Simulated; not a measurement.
# How the conductance of TaC/ZnO/TaC changes with thickness, part 2 of 7

How fast does the current through TaC/ZnO/TaC fall with each added layer? Both electrodes are TaC rock salt(111); the barrier is ZnO wurtzite(0001) (whole bilayers). In the first transport cell, after relaxation, the nearest pair of electrode and barrier is C–O at 1.50 Å, along the normal, at the lower face and C–Zn at 2.05 Å, along the normal, at the upper one. All share a net of side 3.29 Å, which strains the lower electrode by +3.9 % and the barrier by +0.0 %, against typed lattice constants near PBE's. The first steps treat the bulk electrodes alone.

PBE DFT, plane waves, PAW files (the session's first sound run).

So far: Set-up; Layer spacing of the electrode.

## 3. Relaxation

System of this step: TaC/ZnO/TaC. The cell holds 16 atoms: 4 Ta, 4 C, 4 O and 4 Zn. Its edges and angles: a = 3.290 Å, b = 3.290 Å, c = 35.636 Å, α = 90.0°, β = 90.0°, γ = 120.0°. Vacuum lies along c.

Tunnelling depends exponentially on distance, so the interfaces are relaxed first. A short slab in vacuum serves: only the barrier and the layers next to it are taken over, and later cells can add or drop layers in the barrier's middle. The dipole correction removes the field that unlike faces would set up across the vacuum.

File input.yaml:

```yaml
crystal:
  lattice:
    - [3.29, 0.0, 0.0]
    - [-1.645, 2.8492235785, 0.0]
    - [0.0, 0.0, 35.6361240728]
  atoms:
    - { symbol: Ta, position: [0.33333333, 0.66666667, 0.224491305] }
    - { symbol: C, position: [0.66666667, 0.33333333, 0.2598024968] }
    - { symbol: Ta, position: [0.0, 0.0, 0.2951136886] }
    - { symbol: C, position: [0.33333333, 0.66666667, 0.3304248804] }
    - { symbol: O, position: [0.33333333, 0.66666667, 0.3716751578] }
    - { symbol: Zn, position: [0.66666667, 0.33333333, 0.3895222165] }
    - { symbol: O, position: [0.66666667, 0.33333333, 0.4460379025] }
    - { symbol: Zn, position: [0.33333333, 0.66666667, 0.4638849613] }
    - { symbol: O, position: [0.33333333, 0.66666667, 0.5204006473] }
    - { symbol: Zn, position: [0.66666667, 0.33333333, 0.5382477061] }
    - { symbol: O, position: [0.66666667, 0.33333333, 0.5947633921] }
    - { symbol: Zn, position: [0.33333333, 0.66666667, 0.6126104509] }
    - { symbol: C, position: [0.33333333, 0.66666667, 0.6695751196] }
    - { symbol: Ta, position: [0.66666667, 0.33333333, 0.7048863114] }
    - { symbol: C, position: [0.0, 0.0, 0.7401975032] }
    - { symbol: Ta, position: [0.33333333, 0.66666667, 0.775508695] }
kpoints:
  mp_grid: { grid: [8, 8, 1] }
scf:
  occupations: { method: fermi_dirac, width: 0.1 }
  max_iter: 150
hamiltonian:
  xc: pbe
efield:
  axis: 3
  dipole_correction: true
relax:
  f_tol: 0.04
  max_steps: 60
output:
  forces: true
```

Started as:

```console
$ dft run input.yaml --threads 4 --pin off --max-ram 12288MiB --backend cpu --events-out ev --progress --plain --runs-dir out
```

Numbers of over 12 decimals in the logs are rounded to 6 here.

Log:

```text
[...]
Crystal: 16 atoms, lattice volume = 334.051 Å³
Basis set: ecut = 420 eV, 6647 PW (Γ), exchange–correlation on 48×48×480 points (8 copies of the dense FFT grid, shifted against one another)
Bands: 86, of which v1, the nominal top of the filled ones, is band 70 counted from 1 (69 counted from 0)
Symmetry: 6 space group operations
[...]
k-points: 10 of 64 (time reversal used)
[...]
SCF iter   1: F=—  HF=-56275.651508 eV  |F-HF|=—  |Δ(HF+E_count)|=         —  Δρ=8.52e-3  dr2=1.04e1  ethr=1.77e-3  p=-0.004 e·Å  D=-2.01e-3 V/Å  ΔV_dip=0.07 eV  dr2_dipole=8.11e0  V_vac-E_F(+/−)=5.48/5.41 eV  ⟨swp⟩=7.8  Hψ=3800  notcnv=0  defer=6
efield: sawtooth ramp at fractional position 0.9500 (placed from the atoms, in the widest stretch of the axis that holds none; the zero of the levels goes with the place), width 0.1000; the density the first Hamiltonian is built on has a dipole p = -0.004 e·Å; the dipole correction subtracts the counter field D = -2.01e-3 V/Å, which shifts the + side's vacuum level by +0.07 eV against the − side's; the planar-averaged density in the ramp window peaks in size at 1.5e-4 e/Å³
[...]
SCF iter   2: F=—  HF=-56275.798501 eV  |F-HF|=—  |Δ(HF+E_count)|=   1.47e-1  Δρ=2.01e-2  dr2=5.02e1  ethr=1.77e-3  p=-0.002 e·Å  D=-8.46e-4 V/Å  ΔV_dip=0.03 eV  dr2_dipole=2.69e1  V_vac-E_F(+/−)=4.58/4.55 eV  ⟨swp⟩=3.0  Hψ=1271  notcnv=0  defer=29  recentre
[...]
SCF iter  10: F=-56275.422883 eV  HF=-56275.422914 eV  |F-HF|=3.06e-5  |Δ(HF+E_count)|=   1.97e-6  Δρ=3.93e-5  dr2=2.32e-5  ethr=2.86e-8  p=-0.000 e·Å  D=-1.24e-4 V/Å  ΔV_dip=0.00 eV  dr2_dipole=9.36e-6  V_vac-E_F(+/−)=4.71/4.71 eV  ⟨swp⟩=4.0  Hψ=3247  notcnv=0
SCF 1 converged in 10 iterations: F = -56275.422883 eV  dr2 = 2.32e-5
[...]
relax step   1: F+E_penalty+E_count = -56275.42288327 eV  Δ(F+E_penalty+E_count) = +0.000e0 eV  max|allowed force component| = 2.541e0 eV/Å  Δτ_max = 0.0000 Å  (10 SCF iters, dr2 threshold 4.00e-5 eV, accepted)
[...]
SCF iter   1: F=—  HF=-56276.372323 eV  |F-HF|=—  |Δ(HF+E_count)|=         —  Δρ=1.38e-2  dr2=4.45e0  ethr=3.10e-3  p=-0.000 e·Å  D=-1.25e-4 V/Å  ΔV_dip=0.00 eV  dr2_dipole=3.66e0  V_vac-E_F(+/−)=4.65/4.64 eV  ⟨swp⟩=5.2  Hψ=2246  notcnv=0  defer=12
efield: sawtooth ramp at fractional position 0.9500 (handed on by an earlier solve), width 0.1000; the density the first Hamiltonian is built on has a dipole p = -0.000 e·Å; the dipole correction subtracts the counter field D = -1.25e-4 V/Å, which shifts the + side's vacuum level by +0.00 eV against the − side's; the planar-averaged density in the ramp window peaks in size at 1.2e-5 e/Å³
[...]
SCF iter   2: F=—  HF=-56276.233614 eV  |F-HF|=—  |Δ(HF+E_count)|=   1.39e-1  Δρ=5.92e-3  dr2=1.57e-1  ethr=3.10e-3  p=-0.001 e·Å  D=-7.02e-4 V/Å  ΔV_dip=0.03 eV  dr2_dipole=1.12e-4  V_vac-E_F(+/−)=4.59/4.57 eV  ⟨swp⟩=2.0  Hψ=1444  notcnv=0  defer=29
[...]
SCF iter   7: F=-56276.207121 eV  HF=-56276.207157 eV  |F-HF|=3.62e-5  |Δ(HF+E_count)|=   1.95e-5  Δρ=6.87e-5  dr2=4.48e-5  ethr=7.14e-8  p=-0.002 e·Å  D=-9.61e-4 V/Å  ΔV_dip=0.03 eV  dr2_dipole=4.21e-6  V_vac-E_F(+/−)=4.71/4.67 eV  ⟨swp⟩=4.0  Hψ=3683  notcnv=0
SCF 2 converged in 7 iterations: F = -56276.207121 eV  dr2 = 4.48e-5
relax step   2: F+E_penalty+E_count = -56276.20712108 eV  Δ(F+E_penalty+E_count) = -7.842e-1 eV  max|allowed force component| = 1.861e0 eV/Å  Δτ_max = 0.1942 Å  (7 SCF iters, dr2 threshold 1.00e-4 eV, accepted)
[...]
SCF iter   7: F=-56276.435976 eV  HF=-56276.435985 eV  |F-HF|=8.57e-6  |Δ(HF+E_count)|=   2.49e-6  Δρ=2.91e-5  dr2=9.58e-6  ethr=7.14e-8  p=-0.001 e·Å  D=-3.79e-4 V/Å  ΔV_dip=0.01 eV  dr2_dipole=1.51e-9  V_vac-E_F(+/−)=4.68/4.67 eV  ⟨swp⟩=3.2  Hψ=3266  notcnv=0
SCF 3 converged in 7 iterations: F = -56276.435976 eV  dr2 = 9.58e-6
relax step   3: F+E_penalty+E_count = -56276.43597646 eV  Δ(F+E_penalty+E_count) = -2.289e-1 eV  max|allowed force component| = 5.608e-1 eV/Å  Δτ_max = 0.0970 Å  (7 SCF iters, dr2 threshold 1.00e-4 eV, accepted)
[...]
relax step   4: F+E_penalty+E_count = -56276.47239600 eV  Δ(F+E_penalty+E_count) = -3.642e-2 eV  max|allowed force component| = 1.733e-1 eV/Å  Δτ_max = 0.0353 Å  (6 SCF iters, dr2 threshold 2.86e-5 eV, accepted)
[...]
relax step   5: F+E_penalty+E_count = -56276.47505616 eV  Δ(F+E_penalty+E_count) = -2.660e-3 eV  max|allowed force component| = 1.096e-1 eV/Å  Δτ_max = 0.0236 Å  (7 SCF iters, dr2 threshold 2.73e-6 eV, accepted)
[...]
relax step   6: F+E_penalty+E_count = -56276.47722744 eV  Δ(F+E_penalty+E_count) = -2.171e-3 eV  max|allowed force component| = 5.560e-2 eV/Å  Δτ_max = 0.0224 Å  (9 SCF iters, accepted)
SCF iter   1: F=—  HF=-56276.478086 eV  |F-HF|=—  |Δ(HF+E_count)|=         —  Δρ=5.15e-4  dr2=3.55e-3  ethr=2.42e-5  p=0.001 e·Å  D=7.44e-4 V/Å  ΔV_dip=-0.03 eV  dr2_dipole=2.70e-4  V_vac-E_F(+/−)=4.64/4.67 eV  ⟨swp⟩=2.0  Hψ=1467  notcnv=0  defer=24
[...]
SCF iter   7: F=-56276.477801 eV  HF=-56276.477801 eV  |F-HF|=9.19e-8  |Δ(HF+E_count)|=   1.31e-7  Δρ=4.21e-6  dr2=9.61e-8  ethr=7.14e-11  p=0.002 e·Å  D=8.22e-4 V/Å  ΔV_dip=-0.03 eV  dr2_dipole=4.12e-8  V_vac-E_F(+/−)=4.64/4.67 eV  ⟨swp⟩=4.2  Hψ=4125  notcnv=0
SCF 7 converged in 7 iterations: F = -56276.477801 eV  dr2 = 9.61e-8
relax step   7: F+E_penalty+E_count = -56276.47780101 eV  Δ(F+E_penalty+E_count) = -5.736e-4 eV  max|allowed force component| = 1.259e-2 eV/Å  Δτ_max = 0.0061 Å  (7 SCF iters, accepted)
SCF converged after 7 iterations
Free energy (F): -56276.477801 eV
[...]
Internal energy: -56276.275659 eV  (E = F + TS)
E sigma→0 (E₀):  -56276.376730 eV
Entropy (-TS):   -0.202142 eV (-12.634 meV/atom)
Fermi energy:    5.644820 eV
Dipole field:    D = 0.001033 V/Å  (p = 0.001907 e·Å, saw-weighted, corrected)
Work function:   Φ+ = 4.6359 eV   Φ− = 4.6728 eV
Levels:          The Fermi level and band energies are counted from a zero that moves with the ramp; work functions are not
[...]
--- Forces (eV/Å), atoms counted from 1 ---
  atom   1  Ta    -0.00000000     0.00000000    -0.00201239
  atom   2  C      0.00000000    -0.00000000     0.00526151
  atom   3  Ta    -0.00000000     0.00000000    -0.00068712
  atom   4  C     -0.00000000     0.00000000    -0.01260093
  atom   5  O      0.00000000     0.00000000     0.00764880
  atom   6  Zn     0.00000000    -0.00000000     0.00499510
  atom   7  O     -0.00000000     0.00000000    -0.00703144
  atom   8  Zn    -0.00000000     0.00000000    -0.00380336
  atom   9  O      0.00000000     0.00000000     0.00381064
  atom  10  Zn     0.00000000    -0.00000000     0.00300447
  atom  11  O     -0.00000000     0.00000000    -0.00347306
  atom  12  Zn    -0.00000000     0.00000000     0.00282905
  atom  13  C     -0.00000000     0.00000000     0.00790134
  atom  14  Ta     0.00000000    -0.00000000    -0.00582929
  atom  15  C     -0.00000000     0.00000000    -0.00327036
  atom  16  Ta     0.00000000    -0.00000000     0.00311092
  max |Σ_I F_I| component: 1.46e-4 eV/Å
--- Relaxed structure (7 steps of the walk, 7 accepted, 0 SCFs on fresh bases) ---
  F+E_penalty+E_count = -56276.47780101 eV   max|allowed force component| = 1.259e-2 eV/Å
  atoms:
    - { symbol: Ta, position: [0.333333, 0.666667, 0.228485] }
    - { symbol: C, position: [0.666667, 0.333333, 0.258571] }
    - { symbol: Ta, position: [-2.3778221656118636e-17, -2.833381679152078e-17, 0.295923] }
    - { symbol: C, position: [0.333333, 0.666667, 0.328649] }
    - { symbol: O, position: [0.333333, 0.666667, 0.370878] }
    - { symbol: Zn, position: [0.666667, 0.333333, 0.390158] }
    - { symbol: O, position: [0.666667, 0.333333, 0.445140] }
    - { symbol: Zn, position: [0.333333, 0.666667, 0.465123] }
    - { symbol: O, position: [0.333333, 0.666667, 0.520142] }
    - { symbol: Zn, position: [0.666667, 0.333333, 0.539716] }
    - { symbol: O, position: [0.666667, 0.333333, 0.594821] }
    - { symbol: Zn, position: [0.333333, 0.666667, 0.615484] }
    - { symbol: C, position: [0.333333, 0.666667, 0.673100] }
    - { symbol: Ta, position: [0.666667, 0.333333, 0.698725] }
    - { symbol: C, position: [-2.493472653949786e-17, -2.833381679152078e-17, 0.742449] }
    - { symbol: Ta, position: [0.333333, 0.666667, 0.769781] }
```

The job ended after 46 s (4 threads of Arm Neoverse V1, shared host; peak memory 0.98 GiB).

Relaxation path:

```
step  energy less that of the first step (eV)  largest force component (eV/Å)
   1                                   0.0000                          2.5413
   2                                  -0.7842                          1.8611
   3                                  -1.0131                          0.5608
   4                                  -1.0495                          0.1733
   5                                  -1.0522                          0.1096
   6                                  -1.0543                          0.0556
   7                                  -1.0549                          0.0126
```

The run keeps the 6 symmetry operations that it works with, so distortions that break them were not tested.

The atoms that moved most (Å):

```
atom     dx     dy      dz  length
Ta14  0.000  0.000  -0.220   0.220
Ta16  0.000  0.000  -0.204   0.204
 Ta1  0.000  0.000   0.142   0.142
 C13  0.000  0.000   0.126   0.126
Zn12  0.000  0.000   0.102   0.102
 C15  0.000  0.000   0.080   0.080
  C4  0.000  0.000  -0.063   0.063
Zn10  0.000  0.000   0.052   0.052
```

Final coordinates:

```cif
data_structure
_symmetry_space_group_name_H-M 'P 1'
_symmetry_Int_Tables_number 1
_cell_length_a 3.2900
_cell_length_b 3.2900
_cell_length_c 35.6361
_cell_angle_alpha 90.000
_cell_angle_beta 90.000
_cell_angle_gamma 120.000
_cell_volume 334.05
loop_
_atom_site_label
_atom_site_type_symbol
_atom_site_fract_x
_atom_site_fract_y
_atom_site_fract_z
_atom_site_occupancy
Ta1 Ta 0.33333 0.66667 0.22848 1
C2 C 0.66667 0.33333 0.25857 1
Ta3 Ta 0.00000 0.00000 0.29592 1
C4 C 0.33333 0.66667 0.32865 1
O5 O 0.33333 0.66667 0.37088 1
Zn6 Zn 0.66667 0.33333 0.39016 1
O7 O 0.66667 0.33333 0.44514 1
Zn8 Zn 0.33333 0.66667 0.46512 1
O9 O 0.33333 0.66667 0.52014 1
Zn10 Zn 0.66667 0.33333 0.53972 1
O11 O 0.66667 0.33333 0.59482 1
Zn12 Zn 0.33333 0.66667 0.61548 1
C13 C 0.33333 0.66667 0.67310 1
Ta14 Ta 0.66667 0.33333 0.69873 1
C15 C 0.00000 0.00000 0.74245 1
Ta16 Ta 0.33333 0.66667 0.76978 1
```

This step gave:

- free energy: -56276.4778 eV
- Fermi energy: 5.645 eV
- work function, upper face: 4.636 eV
- work function, lower face: 4.673 eV
- dipole moment: 0.001907 e·Å
- dipole field: 0.001033 V/Å

The largest force component on a free atom ends at 0.013 eV/Å. The work functions of the outer faces are 4.67 and 4.64 eV.

[end of part 2 of 7]

[Logs are printed without paths, hosts, clocks, repeated set-up lines and the standing remarks that a program may print on its own settings, such as how far it seeks lower states.]

[Hosts, paths, dates, database ids (printed as entryN), source tags and the programs' standing remarks are cut or masked in the printed files.]
